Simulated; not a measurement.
# Lattice dynamics of AgI (model cell, started as NiAs type), part 2 of 2

Wanted: vibrations and spectra of AgI (model cell, started as NiAs type); the cell is already relaxed. After the zone centre comes a 3×3×2 q mesh on a 6×6×4 k mesh.

DFT PBEsol, scalar-relativistic, plane waves, PAW; PAW set soft_1.

So far. Step 2 (Zone-centre response): Before it was imposed, the acoustic sum rule was missed by 2.0e-4 eV/Å² and the charge sum rule by 0.13 e. The charge miss is large and points to the mesh or the basis. The lowest optical mode is real, 27.1 cm⁻¹.

The structure was built from a prototype and need not be the compound's stable phase.

## Step 3: The dispersion

Stability and thermal properties need the whole zone. Linear response on a 3×3×2 q mesh gives force constants as far as a supercell of that size would, and the tensors from the zone-centre run are typed in so that the long-range dipole term is interpolated apart.

input.yaml

```yaml
crystal:
  lattice:
    - [4.4190665194, -2.7759e-06, 0.0]
    - [-2.2095308556, 3.8270252548, 0.0]
    - [0.0, 0.0, 6.4111453525]
  atoms:
    - { symbol: Ag, position: [0.0, 0.0, 0.0] }
    - { symbol: Ag, position: [0.0, 0.0, 0.5] }
    - { symbol: I, position: [0.3333333333, 0.6666666667, 0.25] }
    - { symbol: I, position: [0.6666666667, 0.3333333333, 0.75] }
kpoints:
  mp_grid: { grid: [6, 6, 4] }
hamiltonian:
  xc: pbesol
  pseudopotentials: { kind: paw, paw: { folder: soft_1 }, xc_functional: pbe }
scf:
  occupations: { method: fixed }
output:
  eigenvalues: true
phonons:
  method: dfpt
  qmesh: [3, 3, 2]
  temperatures: { t_max: 1000, t_step: 50 }
  qpath:
    path:
      - [[0.0, 0.0, 0.0], [0.5, 0.0, 0.0], [0.33333333, 0.33333333, 0.0], [0.0, 0.0, 0.0], [0.0, 0.0, 0.5], [0.5, 0.0, 0.5], [0.33333333, 0.33333333, 0.5], [0.0, 0.0, 0.5]]
      - [[0.5, 0.0, 0.5], [0.5, 0.0, 0.0]]
      - [[0.33333333, 0.33333333, 0.5], [0.33333333, 0.33333333, 0.0]]
    npoints: 10
  non_analytic_term:
    high_frequency_dielectric_tensor: [[8.3391, 0.0, 0.0], [0.0, 8.3391, 0.0], [0.0, 0.0, 8.6927]]
    born_effective_charges:
      - { species: Ag, tensor: [[1.7067, 0.0, 0.0], [0.0, 1.7067, 0.0], [0.0, 0.0, 1.6776]] }
      - { species: Ag, tensor: [[1.7067, 0.0, 0.0], [0.0, 1.7067, 0.0], [0.0, 0.0, 1.6776]] }
      - { species: I, tensor: [[-1.7067, 0.0, 0.0], [0.0, -1.7067, 0.0], [0.0, 0.0, -1.6776]] }
      - { species: I, tensor: [[-1.7067, 0.0, 0.0], [0.0, -1.7067, 0.0], [0.0, 0.0, -1.6776]] }
    source: "zone-centre run at this cell"
```

On the command line:

```console
$ dft run input.yaml --threads 4 --pin off --max-ram 10240MiB --backend cpu --events-out ev --progress --plain --runs-dir out
```

Numbers of over 12 decimals in the logs are rounded to 6 here.

Output:

```text
Warning: phonons: the dynamical matrix that this run interpolates holds no multipole term above the dipole-dipole one, and a site of this crystal is no centre of inversion, so its interpolated transverse optical and acoustic branches and sound speeds can stay off near Gamma, and the density of states and the thermodynamics with them. What a run solves at a wave vector of phonons.qpoints, Gamma apart, where the deck admits one, is free of this, and under fd what a larger phonons.supercell samples
[...]
Crystal: 4 atoms, lattice volume = 108.424 Å³
Basis set: ecut = 420 eV, 2151 PW (Γ), exchange–correlation on 60×60×96 points (8 copies of the dense FFT grid, shifted against one another)
Bands: 44, of which v1, the nominal top of the filled ones, is band 36 counted from 1 (35 counted from 0)
Symmetry: 24 space group operations
k-points: 21 of 144
[...]
SCF iter   1: F=—  HF=-29911.440434 eV  |F-HF|=—  |Δ(HF+E_count)|=         —  Δρ=5.05e-2  dr2=4.57e0  ethr=3.10e-3  ⟨swp⟩=4.8  Hψ=2894  notcnv=0  defer=122
[...]
SCF iter  12: F=-29909.926347 eV  HF=-29909.926347 eV  |F-HF|=7.28e-12  |Δ(HF+E_count)|=    0.00e0  Δρ=2.64e-8  dr2=7.28e-13  ethr=1.00e-12  ⟨swp⟩=5.8  Hψ=3771  notcnv=0
SCF 1 converged in 12 iterations: F = -29909.926347 eV  dr2 = 7.28e-13
[...]
NSCF: frozen V_eff on 21 k-points
[...]
DFPT response loops at q = (0, 0, 0) (fractional): preconditioner auto → Resta (q_TF=auto, 2.548 Å⁻¹)  ε∞=9.5 (no band partly filled); β = 1.00, the filter's whole step (`scf.mixing.beta` (0.50) is not read by the response loops at its default; to damp them type it under 1.00, their step now; it binds the ground state too); Broyden in place of MSR1
[...]
SCF converged after 12 iterations
Free energy (F): -29909.926347 eV
[...]
Internal energy: -29909.926347 eV  (E = F + TS)
E sigma→0 (E₀):  -29909.926347 eV
Fermi energy:    10.100089 eV
[...]
--- Band table (eV; the first three rows and the last of 21) ---
  k-point 0: bands = [... 32 lower, 8.3613, 9.1105, 9.9299, 9.9299, 10.7622, 12.6388, 15.3303, 15.3303, ... 4 higher]
  k-point 1: bands = [... 32 lower, 8.7419, 8.7419, 9.7845, 9.7845, 11.7351, 12.8406, 15.3875, 15.3875, ... 4 higher]
  k-point 2: bands = [... 32 lower, 9.3541, 9.3541, 9.3541, 9.3541, 12.7561, 12.7561, 15.7408, 15.7408, ... 4 higher]
  k-point 20: bands = [... 32 lower, 7.4315, 7.4315, 10.0086, 10.0086, 13.6776, 13.6776, 14.4958, 14.4958, ... 4 higher]
--- Phonons (Γ-DFPT): 4 representative perturbations + reference (Σ response iterations 13) ---
  ASR residual: 1.114e-4 → 0.000e0 eV/Å²; symmetrization residual: 4.824e-5 eV/Å²
  ASR residual per site (eV/Å²): 1.11e-4 1.11e-4 6.05e-5 6.05e-5
[...]
--- Phonons (arbitrary-q DFPT): 6 irreducible q on the 3×3×2 mesh ---
  q = [0.0000, 0.0000, 0.0000] (star 1, of the zone-centre solve; hermiticity 3.13e-5, symmetrization 2.74e-6): -0.00 -0.00 0.00 27.14 50.03 50.03 64.81 64.81 64.89 69.55 69.55 109.88
  q = [0.0000, 0.0000, -0.5000] (star 1, 4 solved perturbations in 181 linear systems a pass and spin channel, the states on 76 of 144 k-point pairs; hermiticity 1.04e-5, symmetrization 1.48e-6): 27.52 27.52 27.52 27.52 53.05 53.05 69.95 69.95 69.95 69.95 91.90 91.90
[...]
sum rule: each row above includes the acoustic sum rule's correction from the zone centre's row sums; it moved no ω² by more than (0.53 cm⁻¹)²
  mesh force constants: q→R imaginary residual 0.00e0; ASR residual 1.114e-4 → 0.000e0 eV/Å²; symmetrization residual 3.553e-15 eV/Å²
  interpolated dispersion: 94 rows × 12 modes
  density of states and harmonic sums: on the 18×18×10 q-mesh, interpolated from the force constants of a 3×3×2 supercell (with the dipole–dipole term of supplied tensors)
  largest difference from the sums on the solved wave vectors: F 6.84e-2 eV, S 8.45e-5 and C_V 1.76e-5 eV/K
  zero-point energy: 0.045546 eV/cell   skipped modes (ω ≤ 0): 94, of them read as no rigid motion or as one in doubt: 91 (4.639e-1 modes/cell left out, lowest -31.60 cm⁻¹)   left out of the sums: 3.87e-2 of the cell's modes: C_V's classical limit lies that fraction below 3 k_B per atom; for a crystal, a wire or a layer, F and S can be off by more, and a phonons.interpolated_qmesh denser along its periods is the remedy for the sampling
```

Elapsed: 5.3 min, on 4 threads of Arm Neoverse V2, shared host; peak memory 1.8 GiB; 21 min of CPU time.

Numbers from this step:

- sum-rule residual before enforcement: 1.11e-4 eV/Å²
- lowest frequency on the path: -31.60 cm⁻¹
- highest frequency on the path or at a solved wavevector: 115.1 cm⁻¹
- lowest mode on the q mesh (acoustic modes at Γ apart): -31.6 cm⁻¹

Frequencies (cm⁻¹) solved at each irreducible wavevector; negative means imaginary. Frequencies by wavevector, by row:

| q in reciprocal lattice units | star | mode 1 | mode 2 | mode 3 | mode 4 | mode 10 | mode 11 | mode 12 |
| --- | --- | --- | --- | --- | --- | --- | --- | --- |
| 0 0 0 | 1 | 0 | 0 | 0 | 27.1 | 69.5 | 69.5 | 109.9 |
| 0 0 -0.5 | 1 | 27.5 | 27.5 | 27.5 | 27.5 | 70 | 91.9 | 91.9 |
| 0 0.3333 0 | 6 | 20.8 | 23 | 24.1 | 45.3 | 96.8 | 102.4 | 107.7 |
| 0 0.3333 -0.5 | 6 | 13.8 | 13.8 | 35.6 | 35.6 | 79.2 | 106.6 | 106.6 |
| 0.3333 0.3333 0 | 2 | -31.6 | 30.2 | 49.1 | 49.1 | 94.4 | 94.4 | 107.4 |
| 0.3333 0.3333 -0.5 | 2 | 16.7 | 16.7 | 29.4 | 29.4 | 101.9 | 110 | 110 |

Interpolated from a 3×3×2 q mesh, with the LO-TO term (at Γ the limit along the path; where Γ stands inside the path, tables give the limit on arrival). Phonon branches along the path, in cm⁻¹:

| point | branch 1 | branch 2 | branch 3 | branch 4 | branch 9 | branch 10 | branch 11 | branch 12 |
| --- | --- | --- | --- | --- | --- | --- | --- | --- |
| Γ | 0 | 0 | 0 | 27 | 65 | 70 | 101 | 110 |
| halfway | 18 | 20 | 34 | 38 | 88 | 90 | 106 | 106 |
| M | -14 | 27 | 28 | 44 | 97 | 98 | 105 | 107 |
| halfway | -28 | 28 | 42 | 48 | 93 | 98 | 102 | 107 |
| K | -32 | 30 | 49 | 49 | 94 | 94 | 94 | 107 |
| halfway | 16 | 22 | 26 | 42 | 76 | 99 | 104 | 106 |
| Γ | 0 | 0 | 0 | 27 | 65 | 70 | 101 | 110 |
| halfway | 13 | 13 | 32 | 42 | 70 | 70 | 80 | 105 |
| A | 28 | 28 | 28 | 28 | 70 | 70 | 92 | 92 |
| halfway | 17 | 17 | 32 | 32 | 76 | 76 | 99 | 99 |
| L | 15 | 15 | 39 | 39 | 82 | 82 | 114 | 114 |
| halfway | 15 | 15 | 35 | 35 | 93 | 93 | 113 | 113 |
| H | 17 | 17 | 29 | 29 | 102 | 102 | 110 | 110 |
| halfway | 15 | 15 | 32 | 32 | 85 | 85 | 101 | 101 |
| A | 28 | 28 | 28 | 28 | 70 | 70 | 92 | 92 |
| jump to L | 15 | 15 | 39 | 39 | 82 | 82 | 114 | 114 |
| halfway | -15 | 28 | 33 | 43 | 82 | 94 | 109 | 114 |
| M | -14 | 27 | 28 | 44 | 97 | 98 | 105 | 107 |
| jump to H | 17 | 17 | 29 | 29 | 102 | 102 | 110 | 110 |
| halfway | -23 | 28 | 44 | 44 | 96 | 105 | 105 | 106 |
| K | -32 | 30 | 49 | 49 | 94 | 94 | 94 | 107 |

Tetrahedra on a 18×18×10 mesh, mean over bins of 2 cm-1. Interpolated from a 3×3×2 q mesh. Phonon density of states against wavenumber; read off at these points:

| wavenumber (cm⁻¹) | phonon density of states (1/cm⁻¹/cell) |
| --- | --- |
| -31.0 | 0.0029 |
| -25.0 | 0.0133 |
| -17.0 | 0.0194 |
| -11.0 | 0.0149 |
| -3.0 | 0.0109 |
| 3.0 | 0.0119 |
| 11.0 | 0.0309 |
| 17.0 | 0.116 |
| 25.0 | 0.0966 |
| 27.0 | 0.146 |
| 31.0 | 0.0795 |
| 35.0 | 0.130 |
| 39.0 | 0.0909 |
| 45.0 | 0.0861 |
| 49.0 | 0.198 |
| 53.0 | 0.169 |
| 59.0 | 0.113 |
| 67.0 | 0.0818 |
| 71.0 | 0.214 |
| 73.0 | 0.157 |
| 81.0 | 0.105 |
| 87.0 | 0.0884 |
| 95.0 | 0.110 |
| 101.0 | 0.0983 |
| 107.0 | 0.175 |
| 109.0 | 0.146 |
| 115.0 | 0.0123 |

The partial phonon density of states has structure finer than the step of the table below, so its rows give means over 5 cm⁻¹, whole bins alone (the curve runs from -41.6 to 128 cm⁻¹). Peaks (cm⁻¹: height): Ag -13.8: 0.0190, 26.8: 0.0915, 50.3: 0.120, 71.6: 0.107; I 51.3: 0.0660, 106.9: 0.131.

Phonopy on the run's constants, 15x15x9 mesh, Gaussian sigma 2.0 cm-1. Interpolated from a 3×3×2 q mesh. Table of partial phonon density of states by wavenumber; means over each step; values in 1/cm⁻¹/cell:

| wavenumber (cm⁻¹) | Ag | I |
| --- | --- | --- |
| -35 | 4.0e-4 | 1.8e-4 |
| -30 | 0.00464 | 0.00207 |
| -25 | 0.00971 | 0.00404 |
| -20 | 0.0118 | 0.00448 |
| -15 | 0.0172 | 0.00590 |
| -10 | 0.0129 | 0.00467 |
| -5 | 0.00620 | 0.00229 |
| 0 | 0.00225 | 9.9e-4 |
| 5 | 0.00794 | 0.00364 |
| 10 | 0.0253 | 0.0116 |
| 15 | 0.0477 | 0.0243 |
| 20 | 0.0672 | 0.0287 |
| 25 | 0.0817 | 0.0228 |
| 30 | 0.0742 | 0.0299 |
| 35 | 0.0661 | 0.0384 |
| 40 | 0.0519 | 0.0414 |
| 45 | 0.0544 | 0.0474 |
| 50 | 0.109 | 0.0629 |
| 55 | 0.0863 | 0.0600 |
| 60 | 0.0681 | 0.0442 |
| 65 | 0.0569 | 0.0380 |
| 70 | 0.0919 | 0.0530 |
| 75 | 0.0671 | 0.0506 |
| 80 | 0.0445 | 0.0530 |
| 85 | 0.0318 | 0.0616 |
| 90 | 0.0240 | 0.0710 |
| 95 | 0.0231 | 0.0855 |
| 100 | 0.0199 | 0.0906 |
| 105 | 0.0186 | 0.119 |
| 110 | 0.0135 | 0.107 |
| 115 | 0.00365 | 0.0307 |
| 120 | 9.7e-5 | 8.9e-4 |
| 125 | 0 | 4.0e-7 |

Symmetry leaves 6 wavevectors to solve. The lowest mode among them, the acoustic zeros apart, lies at q = (0.333, 0.333, 0) and is imaginary, 31.6i cm⁻¹, so the energy falls along it.

## Step 4: Another isotope

An isotope changes the mass and not the force constants, so no new electronic calculation is needed; the shifts show which modes move this element.

The same force constants with the mass of Ag changed from 107.868 to 108.905 u (phonopy, no LO-TO term). Both lists are sorted by frequency; levels can cross, so a row need not hold one and the same mode. Modes under 3 cm⁻¹ are left out. Isotope shifts, by row, the first 40 of 45 rows:

| q | rank | natural mass (cm⁻¹) | changed mass (cm⁻¹) |
| --- | --- | --- | --- |
| 0 0 0 | 4 | 27.14 | 27.07 |
| 0 0 0 | 5 | 50.03 | 49.8 |
| 0 0 0 | 6 | 50.03 | 49.8 |
| 0 0 0 | 7 | 64.81 | 64.59 |
| 0 0 0 | 8 | 64.81 | 64.81 |
| 0 0 0 | 9 | 64.89 | 64.81 |
| 0 0 0 | 10 | 69.55 | 69.37 |
| 0 0 0 | 11 | 69.55 | 69.37 |
| 0 0 0 | 12 | 109.9 | 109.9 |
| 0 0 -0.5 | 1 | 27.52 | 27.44 |
| 0 0 -0.5 | 2 | 27.52 | 27.44 |
| 0 0 -0.5 | 3 | 27.52 | 27.44 |
| 0 0 -0.5 | 4 | 27.52 | 27.44 |
| 0 0 -0.5 | 5 | 53.05 | 52.83 |
| 0 0 -0.5 | 6 | 53.05 | 52.83 |
| 0 0 -0.5 | 7 | 69.95 | 69.79 |
| 0 0 -0.5 | 8 | 69.95 | 69.79 |
| 0 0 -0.5 | 9 | 69.95 | 69.79 |
| 0 0 -0.5 | 10 | 69.95 | 69.79 |
| 0 0 -0.5 | 11 | 91.9 | 91.83 |
| 0 0 -0.5 | 12 | 91.9 | 91.83 |
| 0 0.3333 0 | 1 | 20.77 | 20.69 |
| 0 0.3333 0 | 2 | 23.01 | 22.95 |
| 0 0.3333 0 | 3 | 24.05 | 23.95 |
| 0 0.3333 0 | 4 | 45.32 | 45.24 |
| 0 0.3333 0 | 5 | 46.64 | 46.6 |
| 0 0.3333 0 | 6 | 50.3 | 50.15 |
| 0 0.3333 0 | 7 | 54.35 | 54.09 |
| 0 0.3333 0 | 8 | 71.51 | 71.26 |
| 0 0.3333 0 | 9 | 93.21 | 93.09 |
| 0 0.3333 0 | 10 | 96.76 | 96.62 |
| 0 0.3333 0 | 11 | 102.4 | 102.3 |
| 0 0.3333 0 | 12 | 107.7 | 107.5 |
| 0 0.3333 -0.5 | 1 | 13.8 | 13.75 |
| 0 0.3333 -0.5 | 2 | 13.8 | 13.75 |
| 0 0.3333 -0.5 | 3 | 35.62 | 35.51 |
| 0 0.3333 -0.5 | 4 | 35.62 | 35.51 |
| 0 0.3333 -0.5 | 5 | 64.08 | 63.85 |
| 0 0.3333 -0.5 | 6 | 64.08 | 63.85 |
| 0 0.3333 -0.5 | 7 | 70.05 | 69.91 |

A mode of this element alone would shift by -0.48 %. The highest zone-centre frequency without the field goes from 109.9 to 109.9 cm⁻¹ (+0.0 %). The product of the frequency ratios over all optical modes at Γ is 0.979; the product rule, (m/m′)^(3k/2) (M′/M)^(3/2) with k = 2 such atoms and M the mass of the cell, gives 0.978.

## Step 5: What came out

```json
{
  "space group (within 0.01 Å)": "P6_3/mmc",
  "volume per atom": "27.1 Å³",
  "gap on the k-mesh": "0.662 eV",
  "highest optical mode at the zone centre (no LO-TO term)": "110 cm⁻¹",
  "top of the zone-centre spectrum with the field": "110 cm⁻¹",
  "lowest optical zone-centre mode": "27.1 cm⁻¹",
  "mean high-frequency dielectric constant": "8.46",
  "mean static dielectric constant": "34.5",
  "largest Born charge (third of the trace)": "1.70 e",
  "lowest mode on the q mesh (acoustic modes at Γ apart)": "-31.6 cm⁻¹",
  "highest frequency on the path or at a solved wavevector": "115 cm⁻¹",
  "imaginary modes on the 3×3×2 q mesh": "yes"
}
```

What this shows: Modes are clearly imaginary (beyond 10i cm⁻¹) at 1 of the 6 irreducible wavevectors, most at q = (0.333, 0.333, 0) (31.6i cm⁻¹), so this structure is not a minimum of the energy. Without the field, the optical modes at Γ span 27 to 110 cm⁻¹. The highest mode in this list at Γ, 109.9 cm⁻¹, is mostly motion of I (100 % of the kinetic energy). The macroscopic field leaves the top of the zone-centre spectrum where it is. Lattice motion raises the mean dielectric constant from 8.457 to 34.53. The strongest infrared line is at 70 cm⁻¹. Averaged over orientations, the strongest Raman line at 532 nm and 300 K is at 65 cm⁻¹. The tensors are the static, non-resonant ones, while 532 nm light (2.33 eV) lies above the computed gap. With the field response the log warns that the k mesh is coarse for the force constants too, so the frequencies may not be converged. The program warns that the interpolation holds no quadrupole term, so branches close to Γ can be off in this crystal. Spin-orbit coupling is left out, which can matter for the heavy elements here. The PAW files were made for PBE and serve the other functionals too. The starting cell was built on a prototype and not taken from a measurement, so the phase need not exist. These are harmonic frequencies at zero temperature: anharmonic shifts, linewidths and thermal expansion are left out.

[Logs are printed without paths, hosts, clocks, repeated set-up lines and the standing remarks that a program may print on its own settings, such as how far it seeks lower states.]

[Hosts, paths, dates, database ids (printed as entryN), source tags and the programs' standing remarks are cut or masked in the printed files.]
